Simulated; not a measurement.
**Pt/1 ML Fe on Pt(001), 2 substrate layers: parallel and opposed starts**

Aim: find out whether Pt/1 ML Fe on Pt(001), 2 substrate layers carries moments, and which collinear order costs least.

Program: an electronic-structure code. Level of theory: PBEsol; plane-wave spin-polarised DFT, collinear, PAW, self-consistent single point; PAW set soft_1. Results are calculated unless marked as measured.

### Step 1. The structure

The cell holds 4 atoms: 3 Pt and 1 Fe. Its edges and angles: a = 2.773 Å, b = 2.773 Å, c = 19.516 Å, α = 90.0°, β = 90.0°, γ = 90.0°. pseudomorphic film on the measured substrate lattice, hard-sphere layer spacings, unrelaxed, 14 A of vacuum. Vacuum lies along c.

### Step 2. Order 1, typed as ferro +

The density is converged from the given moments; the state reached depends on that start.

All moments start parallel, the simplest order.

The input, input.yaml:

```yaml
crystal:
  lattice:
    - [2.773131, 0.0, 0.0]
    - [0.0, 2.773131, 0.0]
    - [0.0, 0.0, 19.515717]
  atoms:
    - { symbol: Pt, position: [0.0, 0.0, 0.358685] }
    - { symbol: Pt, position: [0.5, 0.5, 0.459163] }
    - { symbol: Fe, position: [0.0, 0.0, 0.550239], spin: 2.8 }
    - { symbol: Pt, position: [0.5, 0.5, 0.641315] }
magnetization:
  spin_polarized: true
kpoints:
  mp_grid: { grid: [12, 12, 1] }
hamiltonian:
  xc: pbesol
  pseudopotentials: { kind: paw, paw: { folder: soft_1 }, xc_functional: pbe }
scf:
  occupations: { method: fermi_dirac, width: 0.15 }
  lower_state_search: "off"
checkpoint:
  write: ground.run
  compress: false
  write_wavefunctions: false
  write_every: 100000
output:
  write_density: true
  write_potential: true
  elf: true
  volumetric_format: npy
```

Command:

```sh
$ dft run input.yaml --threads 4 --pin off --max-ram 8192MiB --backend cpu --events-out ev --progress --plain --runs-dir out
```

Numbers of over 12 decimals in the logs are rounded to 6 here.

The log of the run:

```text
band count auto-derived: 45 (N_el = 70.0; filled up to band 35; 44 by the electrons, moments and atoms)
Engine: dft, aarch64-unknown-linux-gnu
Pseudopotentials: kind: paw
Pseudopotential: Pt, paw, valence charge 18, recommended cutoff 420 eV (normal), soft_1/Pt.paw
Pseudopotential: Fe, paw, valence charge 16, recommended cutoff 420 eV (normal), soft_1/Fe.paw
Functional definition: PBEsol
  exchange = pbesol_x
  correlation = pbesol_c
Crystal: 4 atoms, lattice volume = 150.081 Å³
Basis set: ecut = 420 eV, 2973 PW (Γ)
Bands: 45, of which v1, the nominal top of the filled ones, is band 35 counted from 1 (34 counted from 0)
Symmetry: 8 space group operations
Space group: P4mm (ITA 99), of the structure as read, at distance tolerance 5.3e-5 Å
Magnetic group: BNS 99.163 (UNI 823), of the structure as read, at distance tolerance 5.3e-5 Å
k-points: 28 of 144
Non-local potential: Pt, projectors of the file, l = 0: 3, l = 1: 2, l = 2: 2, l = 3: 1
Non-local potential: Fe, projectors of the file, l = 0: 3, l = 1: 2, l = 2: 3, l = 3: 1
PAW form: soft (Blöchl's): semilocal exchange-correlation on the pseudo side does not see the compensation charge
PAW frozen core: Pt, regenerated for the run's functional, and the local potential with it (the file was generated under x = pbe(κ = 0.804, μ = 0.219515), c = pbe(β = 0.066725))
PAW frozen core: Fe, regenerated for the run's functional, and the local potential with it (the file was generated under x = pbe(κ = 0.804, μ = 0.219515), c = pbe(β = 0.066725))
PAW one-centre angular grid: Pt, 590 points (default); XC on 64 Gauss nodes
PAW one-centre angular grid: Fe, 590 points (default); XC on 64 Gauss nodes
Initial density: superposition of atomic densities (neutral atoms: chi_scale 0, normalization atom)
Starting moments: Σ|m| = 2.8 μB on 1 of 4 sites
Initial wavefunctions: pseudopotential atomic-orbital guess
Functional: x = pbesol(κ = 0.804, μ = 0.123457), c = pbesol(β = 0.046)
SCF iter   1: F=—  HF=-41608.896275 eV  |F-HF|=—  |Δ(HF+E_count)|=         —  Δρ=1.45e-1 (↑5.12e-2 ↓1.45e-1)  dr2=1.68e2  dr2_m=4.64e0  M=1.125 μB ∫|m|=1.249 μB  β_m=0.30  ethr=3.10e-3  ⟨swp⟩=9.6  Hψ=11867  notcnv=0  defer=7
preconditioner: auto → LDOS  [metal: Δε(μ)=0.018 eV  Ē_g=7.659 eV  σ=0.150 eV  W_gap=0.03  n_scr=34 (ndim 8)  ℏωp=18.7 eV  f_vac=0.546  D(μ)=6.46/eV (n_scr^D=60)]
spin=Collinear: LDOS preconditioning applied to the charge; magnetization (m = ρ↑ − ρ↓) channel mixes plain (no charge-response kernel on spin).
SCF iter   2: F=—  HF=-41605.693503 eV  |F-HF|=—  |Δ(HF+E_count)|=    3.20e0  Δρ=1.01e-1 (↑4.90e-2 ↓1.01e-1)  dr2=8.67e1  dr2_m=1.09e0  M=1.453 μB ∫|m|=1.602 μB  β_m=0.30  ethr=3.10e-3  ⟨swp⟩=2.5  Hψ=4522  notcnv=0  defer=66
SCF iter   3: F=—  HF=-41603.496735 eV  |F-HF|=—  |Δ(HF+E_count)|=    2.20e0  Δρ=3.12e-2 (↑2.17e-2 ↓3.12e-2)  dr2=2.21e0  dr2_m=8.16e-1  M=2.798 μB ∫|m|=2.885 μB  β_m=1.00  ethr=3.10e-3  ⟨swp⟩=2.7  Hψ=4437  notcnv=0  defer=68
SCF iter   4: F=—  HF=-41603.392701 eV  |F-HF|=—  |Δ(HF+E_count)|=   1.04e-1  Δρ=8.79e-3 (↑8.79e-3 ↓7.09e-3)  dr2=1.08e-1  dr2_m=5.83e-2  M=3.061 μB ∫|m|=3.220 μB  β_m=1.00  ethr=3.10e-3  ⟨swp⟩=2.0  Hψ=3183  notcnv=0  defer=69
SCF iter   5: F=—  HF=-41603.467894 eV  |F-HF|=—  |Δ(HF+E_count)|=   7.52e-2  Δρ=5.60e-3 (↑5.60e-3 ↓4.15e-3)  dr2=3.45e-2  dr2_m=2.44e-2  M=3.214 μB ∫|m|=3.393 μB  β_m=0.30  ethr=1.54e-4  ⟨swp⟩=2.0  Hψ=3710  notcnv=0  defer=69
Mixer restart at iter 5: flushing history
spin-set hold released at iteration 5 (site moments contracting): the magnetisation degrees of freedom join the quasi-Newton model from the next iteration; the mixer history was flushed
SCF iter   6: F=—  HF=-41603.567944 eV  |F-HF|=—  |Δ(HF+E_count)|=   1.00e-1  Δρ=6.33e-3 (↑5.88e-3 ↓6.33e-3)  dr2=2.99e-2  dr2_m=4.71e-2  M=3.316 μB ∫|m|=3.494 μB  β_m=0.65  ethr=4.93e-5  ⟨swp⟩=1.7  Hψ=2545  notcnv=0  defer=69
SCF iter   7: F=—  HF=-41603.694331 eV  |F-HF|=—  |Δ(HF+E_count)|=   1.26e-1  Δρ=9.15e-3 (↑4.39e-3 ↓9.15e-3)  dr2=1.38e-1  dr2_m=6.02e-2  M=3.548 μB ∫|m|=3.729 μB  β_m=0.82  ethr=4.27e-5  ⟨swp⟩=2.1  Hψ=4640  notcnv=0  defer=69
SCF iter   8: F=—  HF=-41603.711683 eV  |F-HF|=—  |Δ(HF+E_count)|=   1.74e-2  Δρ=3.29e-3 (↑2.76e-3 ↓3.29e-3)  dr2=2.77e-2  dr2_m=1.14e-2  M=3.622 μB ∫|m|=3.811 μB  β_m=0.74  ethr=4.27e-5  ⟨swp⟩=2.1  Hψ=3940  notcnv=0  defer=69
SCF iter   9: F=—  HF=-41603.713052 eV  |F-HF|=—  |Δ(HF+E_count)|=   1.37e-3  Δρ=1.77e-3 (↑1.19e-3 ↓1.77e-3)  dr2=1.23e-2  dr2_m=2.64e-4  M=3.651 μB ∫|m|=3.842 μB  β_m=0.56  ethr=3.96e-5  ⟨swp⟩=2.1  Hψ=4027  notcnv=0  defer=68
SCF iter  10: F=—  HF=-41603.710496 eV  |F-HF|=—  |Δ(HF+E_count)|=   2.56e-3  Δρ=2.60e-4 (↑2.11e-4 ↓2.60e-4)  dr2=7.01e-5  dr2_m=5.60e-5  M=3.650 μB ∫|m|=3.840 μB  β_m=0.62  ethr=1.75e-5  ⟨swp⟩=2.2  Hψ=3851  notcnv=0  defer=68
SCF iter  11: F=—  HF=-41603.710518 eV  |F-HF|=—  |Δ(HF+E_count)|=   2.23e-5  Δρ=1.42e-4 (↑1.37e-4 ↓1.42e-4)  dr2=5.22e-5  dr2_m=1.17e-5  M=3.653 μB ∫|m|=3.842 μB  β_m=0.72  ethr=1.00e-7  ⟨swp⟩=2.9  Hψ=5107  notcnv=0  defer=68
SCF iter  12: F=—  HF=-41603.710527 eV  |F-HF|=—  |Δ(HF+E_count)|=   8.29e-6  Δρ=4.57e-5 (↑2.26e-5 ↓4.57e-5)  dr2=8.03e-6  dr2_m=8.38e-7  M=3.652 μB ∫|m|=3.842 μB  β_m=0.77  ethr=7.45e-8  ⟨swp⟩=2.0  Hψ=3476  notcnv=0  defer=68
SCF iter  13: F=—  HF=-41603.710527 eV  |F-HF|=—  |Δ(HF+E_count)|=   4.73e-7  Δρ=1.65e-5 (↑7.07e-6 ↓1.65e-5)  dr2=1.75e-6  dr2_m=9.61e-8  M=3.653 μB ∫|m|=3.842 μB  β_m=0.70  ethr=1.15e-8  ⟨swp⟩=2.2  Hψ=3743  notcnv=0  defer=68
SCF iter  14: F=—  HF=-41603.710527 eV  |F-HF|=—  |Δ(HF+E_count)|=   1.22e-7  Δρ=7.01e-6 (↑4.93e-6 ↓7.01e-6)  dr2=1.78e-7  dr2_m=1.58e-8  M=3.653 μB ∫|m|=3.842 μB  β_m=0.72  ethr=2.49e-9  ⟨swp⟩=2.2  Hψ=3613  notcnv=0  defer=68
SCF iter  15: F=-41603.710527 eV  HF=-41603.710527 eV  |F-HF|=1.83e-8  |Δ(HF+E_count)|=  2.47e-10  Δρ=1.75e-6 (↑9.53e-7 ↓1.75e-6)  dr2=2.24e-8  dr2_m=1.62e-9  M=3.653 μB ∫|m|=3.842 μB  ethr=1.43e-10  ⟨swp⟩=11.6  Hψ=7932  notcnv=0
SCF 1 converged in 15 iterations: F = -41603.710527 eV  dr2 = 2.24e-8
  greatest PAW one-centre occupation: 1.001 electrons in one spin orbital (limit 2), on the Fe atom at site 2 (counted from 0), in its partial waves of l = 1
WARN: The output density's exchange-correlation potential varies sharply where the density is thin. Do not read a vacuum level from v_tot or v_xc, or from such a field of the output density. On a cell that repeats whose density bears no net charge and no dipole along the vacuum's axis use v_es (v_loc + v_h of the components); under efield.dipole_correction with no amplitude use v_es + v_field, which holds any externa [...]
SCF converged after 15 iterations
Magnetization: 3.6533 μB (36.8267 up, 33.1733 down)
Absolute magnetization: 3.8457 μB (∫|ρ↑−ρ↓|, with the PAW one-centre terms)
Spin contamination: 0.3008 ħ² per cell (⟨S²⟩ above its minimum at these occupations)
Per-site moments (μB) at R_I (Å): [(-0.00716331, 1.1439165375), (0.263939, 1.091710), (3.022774, 1.091710), (0.335896, 1.091710)]
Free energy (F): -41603.710527 eV
Harris-Foulkes:  -41603.710527 eV  (|F-HF|=1.83e-8)
Internal energy: -41603.380276 eV  (E = F + TS)
E sigma→0 (E₀):  -41603.545401 eV
Entropy (-TS):   -0.330252 eV (-82.563 meV/atom)
Fermi energy:    4.944724 eV
--- Per-component energies (eV) ---
  E_band       = -1791.677425
  E_kinetic    = 2113.905649
  E_local      = -80287.976723  (includes V_loc(G=0)·N_el)
  E_nonlocal   = 915.105265
  E_hartree    = 38850.422788
  E_xc         = -798.298964
  E_vxc        = -948.164259  (∫ρ·V_xc dr)
  E_paw        = -29389.164145  (= ΣΔE_a)
  E_vpaw       = -1285.364448  (= ΣTr[D̂ρ^β])
  E_aug_tail   = 0.002337  (compensation charges beyond the density's cutoff)
  E_ewald      = 26991.583223
  E_core_change = 1.040296  (= ΣΔE_core)
  E_smearing   = -0.330252  (= −TS)
  E_closure    = 0.000000  (closes the sum)
  Σ components = -41603.710527   (vs F -41603.710527, Δ=0.00e0)
--- Band table (eV; the first three rows and the last of 56) ---
  k-point 0 ↑: bands = [... 31 lower, 3.1945, 3.9271, 4.0125, 4.0125, 4.7111, 4.8674, 4.8674, 5.0368, ... 6 higher]
  k-point 1 ↑: bands = [... 31 lower, 3.4605, 3.6301, 3.6351, 4.2001, 4.4109, 4.5612, 4.8555, 4.9966, ... 6 higher]
  k-point 2 ↑: bands = [... 31 lower, 3.2026, 3.3084, 3.5637, 4.1930, 4.2203, 4.3450, 4.6929, 4.9866, ... 6 higher]
  k-point 27 ↓: bands = [... 31 lower, 5.5922, 6.1079, 6.1197, 6.2389, 6.5587, 8.0792, 8.0792, 11.0009, ... 6 higher]
```

Wall time 16 s (4 threads of Arm Neoverse V2, shared host); peak memory 0.69 GiB.

Reading the cycles: dr2 is the Hartree energy of the density residual (eV), the measure of convergence; HF is the Harris–Foulkes estimate of the energy, which meets the free energy F at convergence.

Site moment by atom:

| atom | site moment (μB) |
| --- | --- |
| Pt1 | -0.01 |
| Pt2 | 0.26 |
| Fe3 | 3.02 |
| Pt4 | 0.34 |

The run ends ferromagnetic, with moments up to 3.02 μB.

Spin density in the ca plane at fractional y = 0.000, with atoms of Pt and Fe within 0.2 Å of it.

Values in e/Å³, 5 rows by 16 columns, each cell a mean:
```
0.0 0.0 0.0 0.0 0.0 0.0 0.0 0.0 0.9 1.4 0.0 0.0 0.0 0.0 0.0 0.0
0.0 0.0 0.0 0.0 0.0 0.0 0.0 0.0 0.1 0.1 0.0 0.0 0.0 0.0 0.0 0.0
0.0 0.0 0.0 0.0 0.0 0.0 0.0 0.0 0.0 0.0 0.0 0.0 0.0 0.0 0.0 0.0
0.0 0.0 0.0 0.0 0.0 0.0 0.0 0.0 0.2 0.3 0.0 0.0 0.0 0.0 0.0 0.0
0.0 0.0 0.0 0.0 0.0 0.0 0.0 0.0 1.5 2.3 0.0 0.0 0.0 0.0 0.0 0.0
```
Columns run along c (16.0 Å, from fractional 0.09 to 0.91 of the cell), rows up along a (2.8 Å). Atoms in or near the plane, at fractional coordinates: Pt at (0.36, 0.00), Fe at (0.55, 0.00).

Valence density in the ca plane at fractional y = 0.000, with atoms of Pt and Fe within 0.2 Å of it. It is the smooth field of the valence electrons, not physical close to the nuclei.

Ten steps, logarithmic in the rise over the least value, from '0' (0 e/Å³) to '9' (23 e/Å³), each cell a mean:
```
00000000000257875311112699621100000000000000
00000000000135664211111366311111000000000000
00000000000013332111111122111111000000000000
00000000000011221111211111111211000000000000
00000000000012221111111111111111000000000000
00000000000124553211111244211111000000000000
00000000000146775211112588521110000000000000
00000000000257886311112799721100000000000000
```
Columns run along c (16.0 Å, from fractional 0.09 to 0.91 of the cell), rows up along a (2.8 Å). Atoms in or near the plane, at fractional coordinates: Pt at (0.36, 0.00), Fe at (0.55, 0.00).

ELF in the ca plane at fractional y = 0.000, with atoms of Pt and Fe within 0.2 Å of it. It is the smooth field of the valence electrons, not physical close to the nuclei.

Ten even steps from '0' (0.00) to '9' (0.83), each cell a mean:
```
00000000012356666321221488412221110000000000
00000000012345654322222244223322210000000000
00000000011233433223333222223333211000000000
00000000001233332233333322333333211000000000
00000000011233332223333222233333211000000000
00000000012334543322332233223332210000000000
00000000012356665322221366312222110000000000
00000000012366766421112599512221100000000000
```
Columns run along c (16.0 Å, from fractional 0.09 to 0.91 of the cell), rows up along a (2.8 Å). Atoms in or near the plane, at fractional coordinates: Pt at (0.36, 0.00), Fe at (0.55, 0.00).

### Step 3. Order 2, typed as antiferro q=(1/2,1/2,0) +−

Wavevectors q are in fractions of the reciprocal vectors of the first cell as typed.

Now an order with opposed moments, at the same cutoff and smearing.

This order needs a doubled cell of 8 atoms.

input.yaml, the sections that differ from step 2:

```yaml
crystal:
  lattice:
    - [5.546262, 0.0, 0.0]
    - [2.773131, 2.773131, 0.0]
    - [0.0, 0.0, 19.515717]
  atoms:
    - { symbol: Pt, position: [0.0, 0.0, 0.358685] }
    - { symbol: Pt, position: [0.5, 0.0, 0.358685] }
    - { symbol: Pt, position: [0.0, 0.5, 0.459163] }
    - { symbol: Pt, position: [0.5, 0.5, 0.459163] }
    - { symbol: Fe, position: [0.0, 0.0, 0.550239], spin: 2.8 }
    - { symbol: Fe, position: [0.5, 0.0, 0.550239], spin: -2.8 }
    - { symbol: Pt, position: [0.0, 0.5, 0.641315] }
    - { symbol: Pt, position: [0.5, 0.5, 0.641315] }
kpoints:
  mp_grid: { grid: [6, 12, 1] }
# magnetization, hamiltonian, scf, checkpoint: as in step 2
# output: removed
```

The log of the run:

```text
[...]
Crystal: 8 atoms, lattice volume = 300.162 Å³
Basis set: ecut = 420 eV, 5913 PW (Γ)
Bands: 90, of which v1, the nominal top of the filled ones, is band 70 counted from 1 (69 counted from 0)
[... 1 set-up line as in the run before ...]
[...]
k-points: 16 of 72
[...]
Starting moments: Σ|m| = 5.6 μB on 2 of 8 sites
Starting magnetic order: antiferromagnet; a translation exchanges its spin sublattices: spin-degenerate at every k-point
[...]
SCF iter   1: F=—  HF=-83217.834983 eV  |F-HF|=—  |Δ(HF+E_count)|=         —  Δρ=1.11e-1 (↑1.11e-1 ↓1.11e-1)  dr2=3.47e2  dr2_m=9.67e0  M=0.000 μB ∫|m|=2.003 μB  β_m=0.30  ethr=3.10e-3  ⟨swp⟩=7.7  Hψ=6316  notcnv=0  defer=50
[...]
SCF iter  17: F=-83207.296612 eV  HF=-83207.296612 eV  |F-HF|=1.03e-8  |Δ(HF+E_count)|=   1.08e-6  Δρ=9.54e-7 (↑9.20e-7 ↓9.54e-7)  dr2=1.30e-8  dr2_m=1.04e-9  M=0.000 μB ∫|m|=6.650 μB  ethr=7.14e-11  ⟨swp⟩=2.9  Hψ=2963  notcnv=0
SCF 1 converged in 17 iterations: F = -83207.296612 eV  dr2 = 1.30e-8
[...]
SCF converged after 17 iterations
Magnetization: 0.0000 μB (70.0000 up, 70.0000 down)
Absolute magnetization: 6.6738 μB (∫|ρ↑−ρ↓|, with the PAW one-centre terms)
[...]
Per-site moments (μB) at R_I (Å): [(-0.056260, 1.1439165375), (0.056260, 1.1439165375), (7.8649171402683e-17, 1.091710), (-1.5001149537678834e-17, 1.091710), (3.014549, 1.091710), (-3.014549, 1.091710), (-5.831736476806642e-17, 1.091710), (1.1326857428162995e-16, 1.091710)]
Free energy (F): -83207.296612 eV
[...]
Internal energy: -83206.625745 eV  (E = F + TS)
E sigma→0 (E₀):  -83206.961178 eV
Entropy (-TS):   -0.670867 eV (-83.858 meV/atom)
Fermi energy:    4.987010 eV
[...]
```

It took 15 s on 4 threads; peak memory 1.1 GiB; 56 s of CPU time.

Site moment by atom:

| atom | site moment (μB) |
| --- | --- |
| Pt1 | -0.06 |
| Pt2 | 0.06 |
| Pt3 | 0.00 |
| Pt4 | 0.00 |
| Fe5 | 3.01 |
| Fe6 | -3.01 |
| Pt7 | 0.00 |
| Pt8 | 0.00 |

The run ends antiferromagnetic, with moments up to 3.01 μB, 15.6 meV an atom above the first run in free energy.

### Step 4. Run 3 (antiferro q=(0,1/2,0) +−)

The density is converged from the given moments; the state reached depends on that start.

The cell is doubled to 8 atoms to hold this order.

This run holds the same structure in another cell (a 5.546 → 2.773 Å, b 3.922 → 5.546 Å, γ 45.0 → 90.0°).

input.yaml, the sections that differ from step 3:

```yaml
crystal:
  lattice:
    - [2.773131, 0.0, 0.0]
    - [0.0, 5.546262, 0.0]
    - [0.0, 0.0, 19.515717]
  atoms:
    - { symbol: Pt, position: [0.0, 0.0, 0.358685] }
    - { symbol: Pt, position: [0.0, 0.5, 0.358685] }
    - { symbol: Pt, position: [0.5, 0.25, 0.459163] }
    - { symbol: Pt, position: [0.5, 0.75, 0.459163] }
    - { symbol: Fe, position: [0.0, 0.0, 0.550239], spin: 2.8 }
    - { symbol: Fe, position: [0.0, 0.5, 0.550239], spin: -2.8 }
    - { symbol: Pt, position: [0.5, 0.25, 0.641315] }
    - { symbol: Pt, position: [0.5, 0.75, 0.641315] }
kpoints:
  mp_grid: { grid: [12, 6, 1] }
# magnetization, hamiltonian, scf, checkpoint: as in step 3
```

The log of the run:

```text
[...]
Crystal: 8 atoms, lattice volume = 300.162 Å³
Basis set: ecut = 420 eV, 5903 PW (Γ)
Bands: 90, of which v1, the nominal top of the filled ones, is band 70 counted from 1 (69 counted from 0)
Symmetry: 4 space group operations
[...]
k-points: 28 of 72
[...]
Starting moments: Σ|m| = 5.6 μB on 2 of 8 sites
[...]
Free energy (F): -83207.279068 eV
[...]
Internal energy: -83206.579136 eV  (E = F + TS)
E sigma→0 (E₀):  -83206.929102 eV
Entropy (-TS):   -0.699932 eV (-87.492 meV/atom)
Fermi energy:    4.951228 eV
[...]
[key lines of the parts left out:]
SCF converged after 17 iterations
Magnetization: 0.0000 μB (70.0000 up, 70.0000 down)
```

It took 24 s on 4 threads; peak memory 1.3 GiB.

Site moment by atom:

| atom | site moment (μB) |
| --- | --- |
| Pt1 | 0.05 |
| Pt2 | -0.05 |
| Pt3 | 0.00 |
| Pt4 | 0.00 |
| Fe5 | 3.01 |
| Fe6 | -3.01 |
| Pt7 | 0.00 |
| Pt8 | 0.00 |

The run ends antiferromagnetic, with moments up to 3.01 μB, 17.7 meV an atom above the first run in free energy.

### Step 5. Ranking

Lowest of the starts tried; no proof of the ground state. Ranking, by row:

| typed order | final state | order kept | energy over the lowest (meV an atom) | energy (meV a magnetic atom) | largest moment (μB) | net moment (μB a cell) | atoms |
| --- | --- | --- | --- | --- | --- | --- | --- |
| ferro + | ferromagnetic | yes | 0 | 0 | 3.023 | 3.653 | 4 |
| antiferro q=(1/2,1/2,0) +- | antiferromagnetic | yes | 15.55 | 62.22 | 3.015 | 0 | 8 |
| antiferro q=(0,1/2,0) +- | antiferromagnetic | yes | 17.75 | 70.99 | 3.011 | 0 | 8 |

### Step 6. Do the couplings give these energies?

Couplings from a run on the lowest state (constrained moments), the nearest shells, then any above a tenth of the largest J:

| pair | distance (Å) | mean J (meV) | range within the shell (meV) |
| --- | --- | --- | --- |
| Fe–Fe | 2.77 | 9.47 | 0 |
| Fe–Fe | 3.92 | 5.97 | 0 |
| Fe–Fe | 5.55 | -2.63 | 0 |
| Fe–Fe | 6.20 | -0.483 | 0 |
| Fe–Fe | 7.84 | -0.130 | 0 |

With E = −Σ J e·e over ordered pairs, summed pair by pair out to 8.32 Å, the orders cost (meV a magnetic atom):

| typed order | self-consistent | from the couplings |
| --- | --- | --- |
| ferro + | 0.0 | 0.0 |
| antiferro q=(1/2,1/2,0) +- | 62.2 | 69.4 |
| antiferro q=(0,1/2,0) +- | 71.0 | 82.4 |

### Step 7. Results

```
lowest state found                : ferromagnetic (typed ferro +)
largest site moment in that state : 3.02 μB
net moment a cell in that state   : 3.65 μB
next state                        : antiferromagnetic, 62.2 meV a magnetic atom higher
```

Of the runs that finished, the ferromagnetic state from the start «ferro +» lies lowest, with moments up to 3.02 μB, 62 meV a magnetic atom below the next, an antiferromagnetic state. The moments on Fe change by no more than 1 % between the orders, so they keep their size. The couplings rank the orders as the self-consistent runs do; the largest miss is 11.4 meV, on an order at 71.0 meV.

Caveats: Only free energies at a smearing of 0.15 eV are compared; with states at the Fermi level the differences shift at zero width. Only 3 distinct end states were reached, which is no proof of the ground state: further patterns and wavevectors are not in the ranking. The self-consistent state leaves out spin–orbit coupling, though moments sit on 4d or 5d atoms. The program's own search for lower states was off in the run that this rests on.

[Logs and program files are shortened in this print: banners, set-up blocks, solver, clock and traceback lines can be left out without a mark of their own.]

[Logs are printed without paths, hosts, clocks, repeated set-up lines and the standing remarks that a program may print on its own settings, such as how far it seeks lower states.]

[Hosts, paths, dates, database ids (printed as entryN), source tags and the programs' standing remarks are cut or masked in the printed files.]

[Where a cell is said to come from a database of computed structures, the database is the Materials Project.]
